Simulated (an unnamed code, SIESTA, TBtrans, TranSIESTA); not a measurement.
## Al chain with an O atom bridging one bond (relaxed at zero bias, lead layers held): electron transport

A study of how the conductance of Al chain with an O atom bridging one bond (relaxed at zero bias, lead layers held) changes with the level of theory. The current runs along the third cell vector; the first and last atoms are layers of the leads.

Main program and level: SIESTA 5.4.2, the unnamed code, TranSIESTA 5.4.2 and TBtrans 5.4.2; PBE, numerical atomic orbitals (DZP), PseudoDojo norm-conserving files converted to PSML; other levels are named step by step, in the first sound run; inputs show where later runs differ.

## Step 1: The structure

The cell holds 13 atoms: 12 Al and 1 O. Its edges and angles: a = 9.000 Å, b = 9.000 Å, c = 29.000 Å, α = 90.0°, β = 90.0°, γ = 90.0°. Regions: left electrode layer, 4 atoms (4 Al); scattering region, 5 atoms (4 Al and 1 O); right electrode layer, 4 atoms (4 Al). Vacuum lies along a and b. The structure's axis is c.

## Step 2: Relaxing the channel

Contact distances set the coupling to the leads, so they are relaxed before any transport step; the lead layers are held so that they stay copies of the electrode cell.

File RELAX.fdf:

```
SystemLabel RELAX
NumberOfAtoms 13
NumberOfSpecies 2
%block ChemicalSpeciesLabel
  1 13 Al
  2 8 O
%endblock ChemicalSpeciesLabel
LatticeConstant 1.0 Ang
%block LatticeVectors
  9.000000 0.000000 0.000000
  0.000000 9.000000 0.000000
  0.000000 0.000000 29.000000
%endblock LatticeVectors
AtomicCoordinatesFormat Ang
%block AtomicCoordinatesAndAtomicSpecies
  4.500000 4.500000 1.200000 1
  4.500000 4.500000 3.600000 1
  4.500000 4.500000 6.000000 1
  4.500000 4.500000 8.400000 1
  4.500000 4.500000 10.800000 1
  4.500000 4.500000 13.200000 1
  5.508470 4.500000 14.500000 2
  4.500000 4.500000 15.800000 1
  4.500000 4.500000 18.200000 1
  4.500000 4.500000 20.600000 1
  4.500000 4.500000 23.000000 1
  4.500000 4.500000 25.400000 1
  4.500000 4.500000 27.800000 1
%endblock AtomicCoordinatesAndAtomicSpecies
XC.Functional GGA
XC.Authors PBE
PAO.BasisSize DZP
PAO.EnergyShift 0.01 Ry
PAO.SplitNorm 0.15
Mesh.Cutoff 300 Ry
ElectronicTemperature 800 K
Spin non-polarized
MaxSCFIterations 100
SCF.MustConverge false
SCF.DM.Tolerance 0.0002
SCF.H.Tolerance 0.002 eV
SCF.Mixer.Method Pulay
SCF.Mixer.Weight 0.1
SCF.Mixer.History 10
WriteMullikenPop 1
%block kgrid.MonkhorstPack
  1 0 0 0.0
  0 1 0 0.0
  0 0 4 0.0
%endblock kgrid.MonkhorstPack
MD.TypeOfRun Broyden
MD.Steps 40
MD.MaxForceTol 0.05 eV/Ang
MD.MaxDispl 0.15 Ang
Geometry.Must.Converge false
WriteForces true
WriteMDXmol true
%block Geometry.Constraints
  atom [1 -- 4]
  atom [10 -- 13]
%endblock Geometry.Constraints
```

Run with:

```
> OMP_NUM_THREADS=1 mpirun -n 2 siesta RELAX.fdf > relax.out
```

Numbers of over 12 decimals in the logs are rounded to 6 here.

Output:

```text
[set-up: chosen lines alone; mixer, timer, moment and ruler lines and repeats of a warning are left out throughout]
                           *  WELCOME TO SIESTA  *
reinit: Reading from file RELAX.fdf
reinit: System Label: RELAX
%block PAO.Basis                 # Define Basis set
# WARNING: This information might be incomplete!
Al                    2                    # Species label, number of l-shells
 n=3   0   2                         # n, l, Nzeta
   6.130      4.449
   1.000      1.000
 n=3   1   2 P   1                   # n, l, Nzeta, Polarization, NzetaPol
   7.969      5.883
   1.000      1.000
O                     2                    # Species label, number of l-shells
 n=2   0   2                         # n, l, Nzeta
   3.532      2.299
   1.000      1.000
 n=2   1   2 P   1                   # n, l, Nzeta, Polarization, NzetaPol
   4.300      2.782
   1.000      1.000
%endblock PAO.Basis
siesta: System type = chain
initatomlists: Number of atoms, orbitals, and projectors:     13   169   229
redata: Spin configuration                          = none
redata: Mesh Cutoff                                 =   300.0000 Ry
redata: Max. number of SCF Iter                     =      100
Total number of electrons:    42.000000
siesta: k-grid: Number of k-points = 3
  [ 1 -- 4 ]
  [ 10 -- 13 ]
                        Begin Broyden opt. move =      0
Attempting to read DM from file... Failed...
InitMesh: MESH = 96 x 96 x 320 = 2949120
InitMesh: Mesh cutoff (required, used) =   300.000   314.456 Ry
[...]
iscf     Eharris(eV)        E_KS(eV)     FreeEng(eV)     dDmax    Ef(eV) dHmax(eV)
   scf:    1    -1169.311974    -1177.577527    -1177.845037  1.619949 -3.934428 12.454787
   scf:    2    -1176.213746    -1178.330989    -1178.618105  0.073311 -3.923837 12.198616
   scf:    3    -1180.407385    -1179.926836    -1180.212666  0.029566 -3.917430  8.914790
   scf:    4    -1180.906293    -1181.154302    -1181.449788  0.087713 -3.865718  1.212944
   scf:    5    -1181.387265    -1181.333402    -1181.628966  0.028061 -3.864272  0.448865
   scf:    6    -1181.381723    -1181.374265    -1181.667226  0.020632 -3.850230  0.394966
   scf:    7    -1181.322977    -1181.365068    -1181.659702  0.025834 -3.842706  0.899260
   scf:    8    -1180.881585    -1181.238914    -1181.528846  0.045116 -3.841655  2.420131
   scf:    9    -1181.436752    -1181.384806    -1181.678922  0.032327 -3.840626  0.366973
   scf:   10    -1181.335590    -1181.371225    -1181.666531  0.020913 -3.854141  0.384589
   scf:   11    -1181.391832    -1181.383874    -1181.679687  0.004337 -3.857901  0.195546
   scf:   12    -1181.386534    -1181.385673    -1181.681603  0.001110 -3.857856  0.145301
[... 322 or more further cycles, with the geometry moves between them ...]
   scf:    4    -1186.349072    -1181.232456    -1181.512364  0.087667 -3.874162  2.539382
   scf:    5    -1181.753457    -1181.522281    -1181.804230  0.012225 -3.871279  2.040522
   scf:    6    -1182.079783    -1181.843568    -1182.127643  0.012745 -3.866604  1.242597
   scf:    7    -1181.771973    -1182.000219    -1182.283372  0.020408 -3.858799  0.557760
   scf:    8    -1182.044189    -1182.035318    -1182.319506  0.007180 -3.859318  0.100157
   scf:    9    -1182.023926    -1182.033379    -1182.317623  0.003287 -3.859658  0.152341
   scf:   10    -1182.024216    -1182.034894    -1182.318041  0.005465 -3.858921  0.152445
   scf:   11    -1182.034520    -1182.036675    -1182.320906  0.003172 -3.858950  0.036028
   scf:   12    -1182.037106    -1182.037044    -1182.320989  0.001111 -3.859240  0.030953
   scf:   13    -1182.037395    -1182.037253    -1182.321072  0.000326 -3.859423  0.006165
   scf:   14    -1182.037128    -1182.037194    -1182.321077  0.000157 -3.859615  0.002392
   scf:   15    -1182.037175    -1182.037185    -1182.321077  0.000143 -3.859808  0.001866
SCF Convergence by DM+H criterion
max |DM_out - DM_in|         :     0.0001425451
max |H_out - H_in|      (eV) :     0.0018658350
SCF cycle converged after 15 iterations
[...]
siesta: E_KS(eV) =            -1182.0372
[...]
Max    0.044419    constrained
[...]
outcoor: Relaxed atomic coordinates (Ang):
[...]
siesta: Final energy (eV):
siesta:  Band Struct. =    -326.916261
siesta:       Kinetic =     545.056068
siesta:       Hartree =     941.404462
siesta:         Edftu =       0.000000
siesta:       Eso     =       0.000000
siesta:    Ext. field =       0.000000
siesta:         Exch. =    -391.221902
siesta:         Corr. =     -44.985416
siesta:     Bulk bias =       0.000000
siesta:   Exch.-corr. =    -436.207319
siesta:  Ion-electron =   -2316.807815
siesta:       Ion-ion =      84.517419
siesta:       Ekinion =       0.000000
siesta: D3 dispersion =       0.000000
siesta:         Total =   -1182.037185
siesta:         Fermi =      -3.859808
siesta: Atomic forces (eV/Ang):
siesta:      1   -0.011854    0.000000   -0.055707
siesta:      2    0.025537   -0.000000   -0.032842
siesta:      3   -0.005248    0.000001    0.160295
siesta:      4   -0.019864   -0.000001   -0.021975
siesta:      5    0.015300    0.000000   -0.044419
siesta:      6    0.011191    0.000000   -0.005943
siesta:      7   -0.035121    0.000002   -0.001174
siesta:      8    0.010106   -0.000001   -0.000371
siesta:      9    0.013215    0.000000    0.041326
siesta:     10   -0.016617   -0.000000    0.033088
siesta:     11   -0.006584    0.000000   -0.161194
siesta:     12    0.026309   -0.000000    0.033457
siesta:     13   -0.012099    0.000000    0.055518
siesta: ----------------------------------------
siesta:    Tot   -0.005729    0.000001    0.000059
[...]
WARNING: BASIS_ENTHALPY and BASIS_HARRIS_ENTHALPY files are deprecated. They will be removed in future releases.
[...]
Mulliken Atomic Populations:
Atom #   charge [q] valence [e]  Species
     1    -0.002613    3.002613  Al
     2     0.006495    2.993505  Al
     3    -0.000748    3.000748  Al
     4    -0.033764    3.033764  Al
     5     0.054007    2.945993  Al
     6     0.168848    2.831152  Al
     7    -0.384253    6.384253  O
     8     0.168878    2.831122  Al
     9     0.053802    2.946198  Al
    10    -0.033904    3.033904  Al
    11    -0.000626    3.000626  Al
    12     0.006519    2.993481  Al
    13    -0.002641    3.002641  Al
--------------------
 Total     0.000000
[...]
Job completed
Job completed
```

Relaxation path (22 of 30):

| step | energy less that of the first step (eV) |
| --- | --- |
| 1 | 0.0000 |
| 2 | -0.3663 |
| 4 | -0.6136 |
| 5 | -0.6573 |
| 7 | -0.5182 |
| 8 | -0.2987 |
| 9 | -0.6510 |
| 11 | -0.3574 |
| 12 | -0.6131 |
| 13 | -0.6566 |
| 15 | -0.5718 |
| 16 | -0.5723 |
| 18 | -0.4505 |
| 19 | -0.5754 |
| 20 | -0.5722 |
| 22 | -0.4557 |
| 23 | -0.5722 |
| 24 | -0.5972 |
| 26 | -0.6398 |
| 27 | -0.6117 |
| 29 | -0.6150 |
| 30 | -0.6258 |

The atoms that moved most (Å):

| atom | dx | dy | dz | length |
| --- | --- | --- | --- | --- |
| Al8 | -0.760 | 0.000 | -0.082 | 0.764 |
| Al6 | -0.759 | 0.000 | 0.085 | 0.764 |
| O7 | -0.466 | 0.000 | 0.002 | 0.466 |
| Al9 | -0.339 | 0.000 | 0.016 | 0.339 |
| Al5 | -0.334 | 0.000 | -0.014 | 0.335 |

This step gave:

| Item | Value |
| --- | --- |
| free energy | -1182.3211 eV |
| Fermi energy | -3.860 eV |
| orbitals | 169 |
| largest force component on a free atom | 0.04442 eV/Å |
| geometry steps | 31 |

The path lists 30 of the run's 31 geometries; the energy of the last one is missing from the table. From the first geometry to the last the energy changes by -0.650 eV.

## Step 3: The same cell by plane waves

This step: PBE, plane waves with PAW; transmission by layers (unnamed code).

Plane waves have no basis tied to the atoms, so this run checks the orbital bases from outside. It uses PAW potentials and a periodic cell whose end atoms stand for the leads. Level: PBE, plane waves with PAW; transmission by layers.

File input.yaml:

```yaml
crystal:
  lattice:
    - [9.0, 0.0, 0.0]
    - [0.0, 9.0, 0.0]
    - [0.0, 0.0, 29.0]
  atoms:
    - { symbol: Al, position: [0.5000000001, 0.5000000001, 0.0413793104] }
    - { symbol: Al, position: [0.5000000001, 0.5000000001, 0.1241379311] }
    - { symbol: Al, position: [0.5000000001, 0.5000000001, 0.2068965518] }
    - { symbol: Al, position: [0.5000000001, 0.5000000001, 0.2896551725] }
    - { symbol: Al, position: [0.4628639308, 0.5000000224, 0.3719211597] }
    - { symbol: Al, position: [0.4156168376, 0.4999997512, 0.4581037873] }
    - { symbol: O, position: [0.5602274814, 0.4999995657, 0.5000643368] }
    - { symbol: Al, position: [0.4155723422, 0.4999999572, 0.5420006369] }
    - { symbol: Al, position: [0.4623670917, 0.5000000555, 0.6281540201] }
    - { symbol: Al, position: [0.5000000001, 0.5000000001, 0.7103448277] }
    - { symbol: Al, position: [0.5000000001, 0.5000000001, 0.7931034484] }
    - { symbol: Al, position: [0.5000000001, 0.5000000001, 0.8758620691] }
    - { symbol: Al, position: [0.5000000001, 0.5000000001, 0.9586206898] }
kpoints:
  mp_grid: { grid: [1, 1, 3] }
hamiltonian:
  xc: pbe
scf:
  occupations: { method: fermi_dirac, width: 0.05 }
output:
  transmission:
    leads: [[0, 1]]
    e_range: [-2.0, 2.0]
    de: 0.05
    kmesh: [1, 1]
    reduced_basis: true
  write_potential: true
  write_density: true
  volumetric_format: npy
```

Run with:

```
> dft run input.yaml --threads 2 --pin off --max-ram 4096MiB --backend cpu --events-out ev --progress --plain --runs-dir out
```

Output:

```text
Warning: the atoms were moved onto the symmetric positions of the space group found under crystal.symmetry.tolerance 1.0e-5 (fractional; no operation is sought that the atoms, as they stand in a round, miss by more than twice it, and no atom is moved by as much as it), and the run uses the moved positions. Before a round's move an operation carried an atom to 6.92e-6 Å from where it should land, the largest such dist [...]
Engine: dft, aarch64-unknown-linux-gnu
Pseudopotentials: kind: paw
Pseudopotential: Al, paw, valence charge 3, recommended cutoff 420 eV (normal), Al.paw
Pseudopotential: O, paw, valence charge 6, recommended cutoff 420 eV (normal), O.paw
Functional definition: PBE
  parameter kappa = 0.804
  parameter beta = 0.066725
  exchange = pbe_x(kappa = kappa, mu = beta*pi^2/3)
  correlation = pbe_c(beta = beta)
Crystal: 13 atoms, lattice volume = 2349.000 Å³
Basis set: ecut = 420 eV, 45837 PW (Γ)
Bands: 34, of which v1, the nominal top of the filled ones, is band 21 counted from 1 (20 counted from 0)
Symmetry: 2 space group operations
Space group: Pm (ITA 6), of the structure as read, at distance tolerance 1.3e-4 Å
k-points: 2 of 3 (time reversal used)
Non-local potential: Al, projectors of the file, l = 0: 2, l = 1: 2, l = 2: 1
Non-local potential: O, projectors of the file, l = 0: 2, l = 1: 2, l = 2: 1
PAW form: soft (Blöchl's): semilocal exchange-correlation on the pseudo side does not see the compensation charge
PAW one-centre angular grid: Al, 110 points (default); XC on 64 Gauss nodes
PAW one-centre angular grid: O, 110 points (default); XC on 64 Gauss nodes
Initial density: superposition of atomic densities (neutral atoms: chi_scale 0, normalization atom), corrected by the library's trained network
Initial wavefunctions: pseudopotential atomic-orbital guess
Functional: x = pbe(κ = 0.804, μ = 0.219515), c = pbe(β = 0.066725)
SCF iter   1: F=—  HF=-6996.423103 eV  |F-HF|=—  |Δ(HF+E_count)|=         —  Δρ=2.87e-3  dr2=1.40e0  ethr=1.77e-3  ⟨swp⟩=14.5  Hψ=422  notcnv=0
preconditioner: auto → LDOS  [metal: Δε(μ)=0.038 eV  Ē_g=4.351 eV  σ=0.050 eV  W_gap=0.19  n_scr=92 (ndim 8)  ℏωp=4.8 eV  f_vac=0.614  D(μ)=20.24/eV (n_scr^D=74)  β→1.0]
SCF iter   2: F=—  HF=-6996.332256 eV  |F-HF|=—  |Δ(HF+E_count)|=   9.08e-2  Δρ=1.66e-3  dr2=3.97e-1  ethr=1.77e-3  ⟨swp⟩=3.0  Hψ=126  notcnv=0  defer=1
SCF iter   3: F=—  HF=-6996.330640 eV  |F-HF|=—  |Δ(HF+E_count)|=   1.62e-3  Δρ=1.13e-3  dr2=5.47e-1  ethr=9.46e-4  ⟨swp⟩=2.0  Hψ=95  notcnv=0  defer=2
SCF iter   4: F=—  HF=-6996.312071 eV  |F-HF|=—  |Δ(HF+E_count)|=   1.86e-2  Δρ=4.17e-4  dr2=2.78e-2  ethr=9.46e-4  ⟨swp⟩=1.0  Hψ=66  notcnv=0  defer=2
SCF iter   5: F=—  HF=-6996.311695 eV  |F-HF|=—  |Δ(HF+E_count)|=   3.76e-4  Δρ=2.04e-4  dr2=4.31e-3  ethr=6.61e-5  ⟨swp⟩=1.0  Hψ=66  notcnv=0  defer=2
SCF iter   6: F=—  HF=-6996.312005 eV  |F-HF|=—  |Δ(HF+E_count)|=   3.09e-4  Δρ=9.65e-5  dr2=9.70e-4  ethr=1.03e-5  ⟨swp⟩=1.0  Hψ=66  notcnv=0  defer=2
SCF iter   7: F=—  HF=-6996.312031 eV  |F-HF|=—  |Δ(HF+E_count)|=   2.59e-5  Δρ=6.13e-5  dr2=2.33e-4  ethr=2.31e-6  ⟨swp⟩=3.0  Hψ=109  notcnv=0  defer=2
SCF iter   8: F=—  HF=-6996.312027 eV  |F-HF|=—  |Δ(HF+E_count)|=   3.48e-6  Δρ=3.09e-5  dr2=8.17e-5  ethr=5.55e-7  ⟨swp⟩=2.5  Hψ=103  notcnv=0  defer=2
SCF iter   9: F=—  HF=-6996.312042 eV  |F-HF|=—  |Δ(HF+E_count)|=   1.51e-5  Δρ=1.04e-5  dr2=2.15e-5  ethr=1.94e-7  ⟨swp⟩=3.0  Hψ=112  notcnv=0  defer=2
SCF iter  10: F=—  HF=-6996.312043 eV  |F-HF|=—  |Δ(HF+E_count)|=   7.40e-7  Δρ=7.54e-6  dr2=1.01e-5  ethr=5.13e-8  ⟨swp⟩=1.0  Hψ=66  notcnv=0  defer=2
SCF iter  11: F=—  HF=-6996.312043 eV  |F-HF|=—  |Δ(HF+E_count)|=   1.67e-8  Δρ=3.38e-6  dr2=3.46e-6  ethr=2.41e-8  ⟨swp⟩=1.0  Hψ=66  notcnv=0  defer=2
SCF iter  12: F=-6996.312043 eV  HF=-6996.312043 eV  |F-HF|=3.14e-8  |Δ(HF+E_count)|=   9.20e-8  Δρ=1.14e-6  dr2=6.94e-8  ethr=2.38e-10  ⟨swp⟩=14.0  Hψ=290  notcnv=0
SCF 1 converged in 12 iterations: F = -6996.312043 eV  dr2 = 6.94e-8
  greatest PAW one-centre occupation: 0.870 electrons in one spin orbital (limit 2), on the O atom at site 6 (counted from 0), in its partial waves of l = 0
transmission: 36 of 216 steps passed
transmission: 72 of 216 steps passed
[...]
transmission: 216 of 216 steps passed
WARN: The output density's exchange-correlation potential varies sharply where the density is thin. Do not read a vacuum level from v_tot or v_xc, or from such a field of the output density. On a cell that repeats whose density bears no net charge and no dipole along the vacuum's axis use v_es (v_loc + v_h of the components); under efield.dipole_correction with no amplitude use v_es + v_field, which holds any externa [...]
SCF converged after 12 iterations
Free energy (F): -6996.312043 eV
Harris-Foulkes:  -6996.312043 eV  (|F-HF|=3.14e-8)
Internal energy: -6996.151851 eV  (E = F + TS)
E sigma→0 (E₀):  -6996.231947 eV
Entropy (-TS):   -0.160192 eV (-12.322 meV/atom)
Fermi energy:    -3.052401 eV
--- Per-component energies (eV) ---
  E_band       = -293.031670
  E_kinetic    = 406.992871
  E_local      = -2272.986844  (includes V_loc(G=0)·N_el)
  E_nonlocal   = 182.491548
  E_hartree    = 933.318066
  E_xc         = -516.871506
  E_vxc        = -395.310329  (∫ρ·V_xc dr)
  E_paw        = -5767.291837  (= ΣΔE_a)
  E_vpaw       = -80.853520  (= ΣTr[D̂ρ^β])
  E_aug_tail   = 0.002386  (compensation charges beyond the density's cutoff)
  E_ewald      = 38.193465
  E_smearing   = -0.160192  (= −TS)
  E_closure    = -0.000000  (closes the sum)
  Σ components = -6996.312043   (vs F -6996.312043, Δ=0.00e0)
--- Band table (eV) ---
  k-point 0: bands = [... 17 lower, -3.3846, -3.2627, -3.2371, -3.0796, -3.0294, -2.8151, -2.7548, -2.4397, ... 9 higher]
  k-point 1: bands = [... 17 lower, -3.3856, -3.2600, -3.2382, -3.0814, -3.0310, -2.8202, -2.7363, -2.4164, ... 9 higher]
--- Transmission ---
  basis      : 717 plane waves across, 36 finite elements along
  points     : 1, standing for a mesh of 1 x 1
  energies   : 81 from -2.000000 to 2.000000 eV about the Fermi level, 0.050000 eV apart; the leads are filled to 0.000000 eV, and channels, transmission and decay are at 0.000000 eV
  crystal 0  : Al1, at the sites [0, 1], period 2.4000 Å, over 19.20 Å; its Hamiltonian steps by up to 31.6 meV: too much for a lead, lay more layers or, if its atoms are ordered, name the step of that order
    offset         : up to 0.0000 Å between an atom of the period and one for which it stands
    channels       : 2.000000e0 a spin
    conductance    : none, the energies end too early or step too widely for 300 K: set another output.transmission.e_range or a lower de, or, where they end at an eighth of basis.ecutwfc, a higher one
  junction   : crystal 0 to crystal 0, 0.70 to 27.30 Å
    transmission   : 3.289890e-4 a spin
    error estimate : 1.120646e-7 a spin from the reduction of the transverse basis, at the most 4.136176e-5 at 0.850000 eV
    conductance    : none, the energies end too early or step too widely for 300 K: set another output.transmission.e_range or a lower de, or, where they end at an eighth of basis.ecutwfc, a higher one
```

Wall time 2.6 min (2 threads); peak memory 1.4 GiB; 3.8 min of CPU time.

Reading the cycles: dr2 is the Hartree energy of the density residual (eV), the measure of convergence; HF is the Harris–Foulkes estimate of the energy, which meets the free energy F at convergence.

This step gave:

```yaml
free_energy: -6996.3120 eV
transmission_at_the_fermi_level: 3.29e-4
```

One spin. Transmission against energy, zero at the Fermi level:

| energy (eV) | transmission |
| --- | --- |
| -2.000 | 0.239 |
| -1.800 | 0.211 |
| -1.600 | 0.164 |
| -1.400 | 0.0936 |
| -1.200 | 0 |
| -1.000 | 0 |
| -0.800 | 0 |
| -0.600 | 0 |
| -0.400 | 0 |
| -0.200 | 0.00123 |
| 0.000 | 3.3e-4 |
| 0.200 | 0.00149 |
| 0.400 | 0.0169 |
| 0.600 | 0.129 |
| 0.800 | 1.00 |
| 1.000 | 0.758 |
| 1.200 | 1.03 |
| 1.400 | 1.23 |
| 1.600 | 1.43 |
| 1.800 | 1.63 |
| 2.000 | 1.81 |

One spin. The open channels of the lead by energy, zero at the Fermi level:

| energy (eV) | open channels of the lead |
| --- | --- |
| -2.00 | 1 |
| -1.90 | 1 |
| -1.80 | 1 |
| -1.70 | 1 |
| -1.55 | 1 |
| -1.45 | 1 |
| -1.35 | 1 |
| -1.25 | 1 |
| -1.15 | 0 |
| -1.05 | 0 |
| -0.90 | 0 |
| -0.80 | 0 |
| -0.70 | 0 |
| -0.60 | 0 |
| -0.50 | 0 |
| -0.40 | 0 |
| -0.25 | 2 |
| -0.15 | 2 |
| -0.05 | 2 |
| 0.00 | 2 |
| 0.05 | 2 |
| 0.15 | 2 |
| 0.25 | 2 |
| 0.40 | 2 |
| 0.50 | 2 |
| 0.60 | 2 |
| 0.70 | 2 |
| 0.80 | 2 |
| 0.90 | 2 |
| 1.05 | 3 |
| 1.15 | 3 |
| 1.25 | 3 |
| 1.35 | 3 |
| 1.45 | 3 |
| 1.55 | 3 |
| 1.70 | 3 |
| 1.80 | 3 |
| 1.90 | 3 |
| 2.00 | 3 |

The transmission at the Fermi level is 3.3e-4.

[end of part 1 of 4]

[Logs are printed without paths, hosts, clocks, repeated set-up lines and the standing remarks that a program may print on its own settings, such as how far it seeks lower states.]

[Hosts, paths, dates, database ids (printed as entryN), source tags and the programs' standing remarks are cut or masked in the printed files.]

[The hand estimate by Mott's formula is printed only where it lies within 25 % of the full integral.]
